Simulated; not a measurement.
## The 3-layer blue phosphorene (AB) under a gate

The cell holds 6 atoms: 6 P. Cell: a = 3.253 Å, b = 3.253 Å, c = 51.003 Å, α = 90.0°, β = 90.0°, γ = 120.0°. Regions: layer 1: blue phosphorene, 2 atoms (2 P); layer 2: blue phosphorene, 2 atoms (2 P); layer 3: blue phosphorene, 2 atoms (2 P). Vacuum lies along c.

- method: plane-wave DFT, PBE-D3(BJ), built-in PAW (and 1 further level or step)
- program: unnamed code
- settings of one run: cutoff 420 eV, 66×66×1 k-mesh, Fermi-Dirac occupations, smearing width 0.05 eV, 3 layers, stack 3-layer blue phosphorene (AB), gates one, above, added electrons 0, PAW set soft 2, distance from the layer to a gate 4 Å
- cost: 11 runs, 35 min in all on 4 threads of Arm Neoverse V2, shared host (the runs of this entry)
- notes: The program’s warnings: xc potential rough in thin density.
- gap with uncharged gates: 0.958 eV
- gate voltage at 6×10¹³ holes per cm²: -4.02 V
- gate voltage at 11×10¹³ electrons per cm²: +6.34 V
- total capacitance near 9×10¹³ electrons per cm²: 3.13 µF/cm²

Putting 11×10¹³ electrons per cm² on the layer takes +6.34 V on the gate; how far the Fermi level moves against the bands is taken for single layers without spin and with an even electron count alone. Between the first holes and the first electrons the voltage runs over 2.71 V: the drop across the plates for that charge, plus the way of the Fermi level through the region of the 0.96 eV gap. The zero of the voltage lies where the smearing puts the uncharged Fermi level.

[Hosts, paths, dates, database ids (printed as entryN), source tags and the programs' standing remarks are cut or masked in the printed files.]

[Maps of the electrostatic potential energy from the program leave out the sawtooth potential of an applied field or a dipole correction, so their vacuum need not be flat; planar profiles and work functions include it.]
